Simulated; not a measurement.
## Barriers and T(E) in SiC/AlN/HfB2

Aim: where the metal's Fermi level sits in the semiconductor's gap in SiC/AlN/HfB2, and what the stack passes. The semiconductor is SiC zinc blende(111), undoped, with its far face capped by hydrogen, and the metal is HfB2 AlB2(0001), with AlN wurtzite(0001) between them (whole bilayers). After relaxation the nearest pair at the metal is B–Al at 2.67 Å, at a slant. The common net has a side of 3.114 Å, which strains the semiconductor by +0.5 %, the layer between by -0.5 % and the metal by -1.1 %, against typed lattice constants near PBE's. The first steps treat the bulk crystals alone.

Method: PBE DFT, plane waves, PAW files, in the first sound run; inputs show where later runs differ.

## 1. Starting point

The structure is trigonal, space group R3m (No. 160). The conventional cell has a = 3.114 Å, b = 3.114 Å, c = 7.557 Å, α = 90.00°, β = 90.00°, γ = 120.00°. Nearest to Si lie 4 C at 1.89 to 1.90 Å. Nearest to C lie 4 Si at 1.89 to 1.90 Å. Farther neighbours are not listed.

## 2. The strained electrode, 6 atoms, electrode SiC zinc blende(111)

The electrode is held to the junction's net and relaxed along the normal; its spacing is used for the ideal lead layers.

Contents of input.yaml:

```yaml
crystal:
  lattice:
    - [3.114, 0.0, 0.0]
    - [-1.557, 2.6968031074, 0.0]
    - [0.0, 0.0, 7.5574525718]
  atoms:
    - { symbol: Si, position: [0.0, 0.0, 0.0] }
    - { symbol: C, position: [0.0, 0.0, 0.25] }
    - { symbol: Si, position: [0.3333333333, 0.6666666667, 0.3333333333] }
    - { symbol: C, position: [0.3333333333, 0.6666666667, 0.5833333333] }
    - { symbol: Si, position: [0.6666666667, 0.3333333333, 0.6666666667] }
    - { symbol: C, position: [0.6666666667, 0.3333333333, 0.9166666667] }
kpoints:
  mp_grid: { grid: [12, 12, 4] }
scf:
  occupations: { method: fermi_dirac, width: 0.1 }
  max_iter: 150
hamiltonian:
  xc: pbe
relax:
  f_tol: 0.01
  max_steps: 40
  cell: { fix: [a, b, angles] }
```

Command:

```
> dft run input.yaml --threads 4 --pin off --max-ram 16384MiB --backend cpu --events-out ev --progress --plain --runs-dir out
```

Numbers of over 12 decimals in the logs are rounded to 6 here.

What it wrote:

```text
Engine: dft, aarch64-unknown-linux-gnu
Pseudopotentials: kind: paw
Pseudopotential: Si, paw, valence charge 4, recommended cutoff 420 eV (normal), Si.paw
Pseudopotential: C, paw, valence charge 4, recommended cutoff 420 eV (normal), C.paw
Functional definition: PBE
  parameter kappa = 0.804
  parameter beta = 0.066725
  exchange = pbe_x(kappa = kappa, mu = beta*pi^2/3)
  correlation = pbe_c(beta = beta)
Crystal: 6 atoms, lattice volume = 63.466 Å³
Basis set: ecut = 420 eV, 1249 PW (Γ), exchange–correlation on 48×48×108 points (8 copies of the dense FFT grid, shifted against one another)
Bands: 18, of which v1, the nominal top of the filled ones, is band 12 counted from 1 (11 counted from 0)
Symmetry: 18 space group operations
Space group: R3m (ITA 160), of the structure as read, at distance tolerance 4.0e-5 Å
k-points: 69 of 576 (time reversal used)
Non-local potential: Si, projectors of the file, l = 0: 2, l = 1: 2, l = 2: 2
Non-local potential: C, projectors of the file, l = 0: 2, l = 1: 2, l = 2: 1
PAW form: soft (Blöchl's): semilocal exchange-correlation on the pseudo side does not see the compensation charge
PAW one-centre angular grid: Si, 110 points (default); XC on 64 Gauss nodes
PAW one-centre angular grid: C, 110 points (default); XC on 64 Gauss nodes
Initial density: superposition of atomic densities (neutral atoms: chi_scale 0, normalization atom), corrected by the library's trained network
Initial wavefunctions: pseudopotential atomic-orbital guess
Functional: x = pbe(κ = 0.804, μ = 0.219515), c = pbe(β = 0.066725)
SCF iter   1: F=—  HF=-2661.472627 eV  |F-HF|=—  |Δ(HF+E_count)|=         —  Δρ=2.44e-3  dr2=4.09e-3  ethr=1.77e-3  ⟨swp⟩=5.8  Hψ=7160  notcnv=0
preconditioner: auto → none  [insulator: Δε(μ)=1.319 eV  Ē_g=11.801 eV  σ=0.100 eV  W_gap=1.00  n_scr=4 (ndim 8)  ℏωp=22.8 eV  f_vac=0.000  D(μ)=0.00/eV (n_scr^D=0)  ε∞_Penn≈4.7]
SCF iter   2: F=—  HF=-2661.472541 eV  |F-HF|=—  |Δ(HF+E_count)|=   8.67e-5  Δρ=5.57e-4  dr2=6.20e-5  ethr=1.70e-5  ⟨swp⟩=2.3  Hψ=2600  notcnv=0
SCF iter   3: F=—  HF=-2661.472697 eV  |F-HF|=—  |Δ(HF+E_count)|=   1.57e-4  Δρ=2.59e-4  dr2=1.27e-5  ethr=2.58e-7  ⟨swp⟩=2.8  Hψ=2005  notcnv=0
iter 4 did not close the SCF: its close was put off for the readings that it lacked (scf_convergence_deferred on its scf_iter line)
SCF iter   4: F=-2661.472744 eV  HF=-2661.472744 eV  |F-HF|=1.97e-7  |Δ(HF+E_count)|=   4.65e-5  Δρ=1.38e-5  dr2=5.33e-8  ethr=5.29e-8  ⟨swp⟩=2.0  Hψ=1946  notcnv=0
iter 5 did not close the SCF: its close was put off for the readings that it lacked (scf_convergence_deferred on its scf_iter line)
SCF iter   5: F=-2661.472744 eV  HF=-2661.472744 eV  |F-HF|=8.78e-10  |Δ(HF+E_count)|=   2.24e-7  Δρ=1.49e-6  dr2=8.92e-10  ethr=2.22e-10  ⟨swp⟩=2.0  Hψ=1976  notcnv=0
SCF iter   6: F=-2661.472744 eV  HF=-2661.472744 eV  |F-HF|=2.36e-11  |Δ(HF+E_count)|=   1.03e-9  Δρ=2.15e-7  dr2=1.81e-11  ethr=3.72e-12  ⟨swp⟩=1.5  Hψ=3481  notcnv=0
SCF 1 converged in 6 iterations: F = -2661.472744 eV  dr2 = 1.81e-11
  greatest PAW one-centre occupation: 0.643 electrons in one spin orbital (limit 2), on the C atom at site 5 (counted from 0), in its partial waves of l = 0
relax step   1: F+E_penalty+E_count = -2661.47274410 eV  Δ(F+E_penalty+E_count) = +0.000e0 eV  max|allowed force component| = 8.111e-2 eV/Å  Δτ_max = 0.0000 Å  P = -1.490 GPa  Ω = 63.466 Å³  fix = [a, b, alpha, beta, gamma]  reactions: a -3.092, b -3.092 GPa  (6 SCF iters, dr2 threshold 1.00e-7 eV, accepted)
Crystal: 6 atoms, lattice volume = 63.581 Å³
Initial density: handed on by an earlier stage of this run
Initial wavefunctions: those handed on with the density
iter 1 solved again at ethr=7.98e-7 eV; its pass at ethr=3.10e-3 eV (dr2=1.91e-4 eV) is discarded
SCF iter   1: F=—  HF=-2661.473428 eV  |F-HF|=—  |Δ(HF+E_count)|=         —  Δρ=5.42e-4  dr2=2.06e-4  ethr=7.98e-7  ⟨swp⟩=2.8  Hψ=6958  notcnv=0
preconditioner: auto → none  [insulator: Δε(μ)=1.346 eV  Ē_g=11.795 eV  σ=0.100 eV  W_gap=1.00  n_scr=4 (ndim 8)  ℏωp=22.8 eV  f_vac=0.000  D(μ)=0.00/eV (n_scr^D=0)  ε∞_Penn≈4.7]
SCF iter   2: F=—  HF=-2661.473380 eV  |F-HF|=—  |Δ(HF+E_count)|=   4.77e-5  Δρ=1.33e-4  dr2=8.59e-6  ethr=7.98e-7  ⟨swp⟩=2.0  Hψ=1884  notcnv=0
iter 3 did not close the SCF: its close was put off for the readings that it lacked (scf_convergence_deferred on its scf_iter line)
SCF iter   3: F=-2661.473378 eV  HF=-2661.473378 eV  |F-HF|=1.40e-9  |Δ(HF+E_count)|=   2.22e-6  Δρ=3.66e-5  dr2=4.41e-7  ethr=3.58e-8  ⟨swp⟩=2.5  Hψ=2113  notcnv=0
iter 4 did not close the SCF: its close was put off for the readings that it lacked (scf_convergence_deferred on its scf_iter line)
SCF iter   4: F=-2661.473378 eV  HF=-2661.473378 eV  |F-HF|=7.88e-9  |Δ(HF+E_count)|=   3.23e-8  Δρ=6.13e-6  dr2=9.57e-9  ethr=1.84e-9  ⟨swp⟩=2.0  Hψ=2070  notcnv=0
iter 5 did not close the SCF: its close was put off for the readings that it lacked (scf_convergence_deferred on its scf_iter line)
SCF iter   5: F=-2661.473378 eV  HF=-2661.473378 eV  |F-HF|=2.07e-10  |Δ(HF+E_count)|=   8.50e-9  Δρ=7.47e-7  dr2=1.90e-10  ethr=3.99e-11  ⟨swp⟩=2.8  Hψ=2187  notcnv=0
SCF iter   6: F=-2661.473378 eV  HF=-2661.473378 eV  |F-HF|=5.00e-12  |Δ(HF+E_count)|=  2.42e-10  Δρ=1.19e-7  dr2=3.99e-12  ethr=1.00e-12  ⟨swp⟩=1.0  Hψ=3563  notcnv=0
SCF 2 converged in 6 iterations: F = -2661.473378 eV  dr2 = 3.99e-12
  greatest PAW one-centre occupation: 0.642 electrons in one spin orbital (limit 2), on the C atom at site 5 (counted from 0), in its partial waves of l = 0
relax step   2: F+E_penalty+E_count = -2661.47337789 eV  Δ(F+E_penalty+E_count) = -6.338e-4 eV  max|allowed force component| = 6.570e-2 eV/Å  Δτ_max = 0.0001 Å  P = -1.877 GPa  Ω = 63.581 Å³  energy of the carried Pulay correction = -2.028e-4 eV  fix = [a, b, alpha, beta, gamma]  reactions: a -3.158, b -3.158 GPa  (6 SCF iters, dr2 threshold 6.00e-7 eV, accepted)
Crystal: 6 atoms, lattice volume = 63.641 Å³
iter 1 solved again at ethr=4.27e-7 eV; its pass at ethr=3.10e-3 eV (dr2=1.03e-4 eV) is discarded
SCF iter   1: F=—  HF=-2661.473674 eV  |F-HF|=—  |Δ(HF+E_count)|=         —  Δρ=4.32e-4  dr2=1.16e-4  ethr=4.27e-7  ⟨swp⟩=2.8  Hψ=6821  notcnv=0
preconditioner: auto → none  [insulator: Δε(μ)=1.343 eV  Ē_g=11.789 eV  σ=0.100 eV  W_gap=1.00  n_scr=4 (ndim 8)  ℏωp=22.8 eV  f_vac=0.000  D(μ)=0.00/eV (n_scr^D=0)  ε∞_Penn≈4.7]
SCF iter   2: F=—  HF=-2661.473655 eV  |F-HF|=—  |Δ(HF+E_count)|=   1.88e-5  Δρ=1.19e-4  dr2=6.32e-6  ethr=4.27e-7  ⟨swp⟩=2.4  Hψ=1943  notcnv=0
iter 3 did not close the SCF: its close was put off for the readings that it lacked (scf_convergence_deferred on its scf_iter line)
SCF iter   3: F=-2661.473653 eV  HF=-2661.473653 eV  |F-HF|=8.95e-9  |Δ(HF+E_count)|=   2.05e-6  Δρ=2.68e-5  dr2=2.13e-7  ethr=2.64e-8  ⟨swp⟩=2.6  Hψ=2022  notcnv=0
iter 4 did not close the SCF: its close was put off for the readings that it lacked (scf_convergence_deferred on its scf_iter line)
SCF iter   4: F=-2661.473653 eV  HF=-2661.473653 eV  |F-HF|=1.13e-9  |Δ(HF+E_count)|=   5.75e-9  Δρ=5.27e-6  dr2=8.39e-9  ethr=8.88e-10  ⟨swp⟩=2.1  Hψ=2053  notcnv=0
iter 5 did not close the SCF: its close was put off for the readings that it lacked (scf_convergence_deferred on its scf_iter line)
SCF iter   5: F=-2661.473653 eV  HF=-2661.473653 eV  |F-HF|=8.59e-11  |Δ(HF+E_count)|=   2.02e-9  Δρ=5.14e-7  dr2=8.65e-11  ethr=3.49e-11  ⟨swp⟩=2.2  Hψ=2081  notcnv=0
SCF iter   6: F=-2661.473653 eV  HF=-2661.473653 eV  |F-HF|=3.18e-12  |Δ(HF+E_count)|=  9.64e-11  Δρ=9.12e-8  dr2=2.14e-12  ethr=1.00e-12  ⟨swp⟩=1.0  Hψ=3529  notcnv=0
SCF 3 converged in 6 iterations: F = -2661.473653 eV  dr2 = 2.14e-12
relax step   3: F+E_penalty+E_count = -2661.47365343 eV  Δ(F+E_penalty+E_count) = -2.755e-4 eV  max|allowed force component| = 2.144e-2 eV/Å  Δτ_max = 0.0010 Å  P = -2.082 GPa  Ω = 63.641 Å³  energy of the carried Pulay correction = -3.082e-4 eV  fix = [a, b, alpha, beta, gamma]  reactions: a -3.133, b -3.133 GPa  (6 SCF iters, dr2 threshold 6.00e-7 eV, accepted)
[...]
relax step   4: F+E_penalty+E_count = -2661.47369797 eV  Δ(F+E_penalty+E_count) = -4.454e-5 eV  max|allowed force component| = 1.603e-3 eV/Å  Δτ_max = 0.0005 Å  P = -2.072 GPa  Ω = 63.637 Å³  energy of the carried Pulay correction = -3.017e-4 eV  fix = [a, b, alpha, beta, gamma]  reactions: a -3.098, b -3.098 GPa  (6 SCF iters, dr2 threshold 2.87e-8 eV, accepted)
Initial wavefunctions: pseudopotential atomic-orbital guess (no wavefunctions were taken with the density)
iter 1 solved again at ethr=7.72e-8 eV; its pass at ethr=3.10e-3 eV (dr2=1.85e-5 eV) is discarded
SCF iter   1: F=—  HF=-2661.473994 eV  |F-HF|=—  |Δ(HF+E_count)|=         —  Δρ=1.52e-5  dr2=2.58e-8  ethr=7.72e-8  ⟨swp⟩=3.0  Hψ=10489  notcnv=0
preconditioner: auto → none  [insulator: Δε(μ)=1.342 eV  Ē_g=11.790 eV  σ=0.100 eV  W_gap=1.00  n_scr=4 (ndim 8)  ℏωp=22.8 eV  f_vac=0.000  D(μ)=0.00/eV (n_scr^D=0)  ε∞_Penn≈4.7]
SCF iter   2: F=—  HF=-2661.474020 eV  |F-HF|=—  |Δ(HF+E_count)|=   2.63e-5  Δρ=7.38e-6  dr2=5.39e-9  ethr=1.07e-10  ⟨swp⟩=2.7  Hψ=2395  notcnv=0
SCF iter   3: F=—  HF=-2661.474020 eV  |F-HF|=—  |Δ(HF+E_count)|=   1.20e-8  Δρ=3.41e-6  dr2=9.78e-10  ethr=2.25e-11  ⟨swp⟩=2.0  Hψ=2037  notcnv=0
iter 4 did not close the SCF: its close was put off for the readings that it lacked (scf_convergence_deferred on its scf_iter line)
SCF iter   4: F=-2661.474020 eV  HF=-2661.474020 eV  |F-HF|=8.46e-11  |Δ(HF+E_count)|=   3.47e-9  Δρ=5.15e-7  dr2=2.04e-11  ethr=4.07e-12  ⟨swp⟩=2.5  Hψ=2035  notcnv=0
iter 5 did not close the SCF: its close was put off for the readings that it lacked (scf_convergence_deferred on its scf_iter line)
SCF iter   5: F=-2661.474020 eV  HF=-2661.474020 eV  |F-HF|=4.55e-13  |Δ(HF+E_count)|=  8.78e-11  Δρ=7.82e-8  dr2=1.40e-12  ethr=1.00e-12  ⟨swp⟩=1.0  Hψ=1242  notcnv=0
iter 6 did not close the SCF: its close was put off for the readings that it lacked (scf_convergence_deferred on its scf_iter line)
SCF iter   6: F=-2661.474020 eV  HF=-2661.474020 eV  |F-HF|=1.82e-12  |Δ(HF+E_count)|=  1.36e-12  Δρ=2.93e-8  dr2=2.49e-13  ethr=1.00e-12  ⟨swp⟩=1.0  Hψ=1242  notcnv=0
iter 7 did not close the SCF: its close was put off for the readings that it lacked (scf_convergence_deferred on its scf_iter line)
SCF iter   7: F=-2661.474020 eV  HF=-2661.474020 eV  |F-HF|=4.55e-13  |Δ(HF+E_count)|=  9.09e-13  Δρ=6.45e-9  dr2=1.26e-14  ethr=1.00e-12  ⟨swp⟩=1.0  Hψ=1242  notcnv=0
SCF iter   8: F=-2661.474020 eV  HF=-2661.474020 eV  |F-HF|=1.82e-12  |Δ(HF+E_count)|=  1.82e-12  Δρ=1.08e-9  dr2=3.07e-16  ethr=1.00e-12  ⟨swp⟩=1.1  Hψ=2769  notcnv=0
SCF 5 converged in 8 iterations: F = -2661.474020 eV  dr2 = 3.07e-16
relax step   5: F+E_penalty+E_count = -2661.47402017 eV  Δ(F+E_penalty+E_count) = -3.222e-4 eV  max|allowed force component| = 1.612e-3 eV/Å  Δτ_max = 0.0000 Å  P = -2.064 GPa  Ω = 63.637 Å³  fix = [a, b, alpha, beta, gamma]  reactions: a -3.093, b -3.093 GPa  stress off target by 5.15e-3 GPa on what of the cell is left free  SCF on the basis re-selected at this cell (its energy is not comparable with the rows above)  (8 SCF iters)
basis re-selected at this cell: Δ(F+E_penalty+E_count) = -3.222e-4 eV, ΔP = +0.008 GPa vs the last step (what re-selecting the basis moved, of the pressure what is left beyond the Pulay correction that the steps carried, after the strain that the cell walked since its last selection, with what the two solves' SCF thresholds leave and, on support functions, any second-order correction that the steps lacked; it is no m [...]
SCF converged after 8 iterations
Free energy (F): -2661.474020 eV
Harris-Foulkes:  -2661.474020 eV  (|F-HF|=1.82e-12)
Internal energy: -2661.473967 eV  (E = F + TS)
E sigma→0 (E₀):  -2661.473993 eV
Entropy (-TS):   -0.000053 eV (-0.009 meV/atom)
Fermi energy:    9.954075 eV
--- Per-component energies (eV) ---
  E_band       = 80.183205
  E_kinetic    = 403.164619
  E_local      = -317.768340  (includes V_loc(G=0)·N_el)
  E_nonlocal   = 154.636015
  E_hartree    = 96.906687
  E_xc         = -315.184671
  E_vxc        = -326.383681  (∫ρ·V_xc dr)
  E_paw        = -1835.924869  (= ΣΔE_a)
  E_vpaw       = -27.278816  (= ΣTr[D̂ρ^β])
  E_aug_tail   = 0.000035  (compensation charges beyond the density's cutoff)
  E_ewald      = -847.303443
  E_smearing   = -0.000053  (= −TS)
  E_closure    = 0.000000  (closes the sum)
  Σ components = -2661.474020   (vs F -2661.474020, Δ=0.00e0)
--- Forces (eV/Å), atoms counted from 1 ---
  atom   1  Si    -0.00000000     0.00000000    -0.00161184
  atom   2  C     -0.00000000    -0.00000000     0.00161188
  atom   3  Si    -0.00000000     0.00000000    -0.00161184
  atom   4  C     -0.00000000    -0.00000000     0.00161188
  atom   5  Si    -0.00000000     0.00000000    -0.00161184
  atom   6  C     -0.00000000    -0.00000000     0.00161188
  max |Σ_I F_I| component: 1.04e-7 eV/Å
--- Stress (GPa, compression-positive) ---
       -3.093320      -0.000000       0.000000
       -0.000000      -3.093320       0.000000
        0.000000       0.000000      -0.005147
  P = ⅓ Tr σ = -2.0639 GPa (-20.639 kbar)
--- Relaxed structure (4 steps of the walk, 4 accepted, 1 SCFs on fresh bases) ---
  F+E_penalty+E_count = -2661.47402017 eV   max|allowed force component| = 1.612e-3 eV/Å   (the final SCF, on the basis selected at the relaxed cell)
  cell:  # Å, volume = 63.6375 Å³
    - [3.114000, 0, 0]
    - [-1.557000, 2.696803, 0]
    - [0, 0, 7.577832]
  atoms:
    - { symbol: Si, position: [0, 0, -0.000192057] }
    - { symbol: C, position: [0, 0, 0.250192] }
    - { symbol: Si, position: [0.333333, 0.666667, 0.333141] }
    - { symbol: C, position: [0.333333, 0.666667, 0.583525] }
    - { symbol: Si, position: [0.666667, 0.333333, 0.666475] }
    - { symbol: C, position: [0.666667, 0.333333, 0.916859] }
```

Wall time 9.2 s (4 threads of Arm Neoverse V1, shared host); peak memory 0.43 GiB; 35 s of CPU time.

The steps of the relaxation:

| step | energy less that of the first step (eV) | largest force component (eV/Å) | pressure (GPa) | volume (Å³) |
| --- | --- | --- | --- | --- |
| 1 | 0.0000 | 0.0811 | -1.49 | 63.47 |
| 2 | -0.0006 | 0.0657 | -1.88 | 63.58 |
| 3 | -0.0009 | 0.0214 | -2.08 | 63.64 |
| 4 | -0.0010 | 0.0016 | -2.07 | 63.64 |
| 5* | -0.0013 | 0.0016 | -2.06 | 63.64 |

Relaxation steps marked * repeat the geometry before them on a plane-wave basis chosen anew for their cell, so energy and pressure can jump there.

The run keeps the 18 symmetry operations that it works with, so distortions that break them were not tested.

| conventional cell, symmetrised | before | after | change |
| --- | --- | --- | --- |
| a (Å) | 3.114 | 3.114 | +0.0 % |
| b (Å) | 3.114 | 3.114 | +0.0 % |
| c (Å) | 7.557 | 7.578 | +0.3 % |
| volume (Å³/atom) | 10.58 | 10.61 | +0.3 % |

The relaxed structure:

```cif
data_structure
_symmetry_space_group_name_H-M 'P 1'
_symmetry_Int_Tables_number 1
_cell_length_a 3.1140
_cell_length_b 3.1140
_cell_length_c 7.5778
_cell_angle_alpha 90.000
_cell_angle_beta 90.000
_cell_angle_gamma 120.000
_cell_volume 63.64
loop_
_atom_site_label
_atom_site_type_symbol
_atom_site_fract_x
_atom_site_fract_y
_atom_site_fract_z
_atom_site_occupancy
Si1 Si 0.00000 0.00000 0.99981 1
C2 C 0.00000 0.00000 0.25019 1
Si3 Si 0.33333 0.66667 0.33314 1
C4 C 0.33333 0.66667 0.58353 1
Si5 Si 0.66667 0.33333 0.66647 1
C6 C 0.66667 0.33333 0.91686 1
```

This step gave:

- free energy: -2661.4740 eV
- Fermi energy: 9.954 eV
- pressure: -2.064 GPa

The relaxation ends with a largest force component of 0.0016 eV/Å.

(Part 1 of 5 ends here.)

[Logs are printed without paths, hosts, clocks, repeated set-up lines and the standing remarks that a program may print on its own settings, such as how far it seeks lower states.]

[Hosts, paths, dates, database ids (printed as entryN), source tags and the programs' standing remarks are cut or masked in the printed files.]
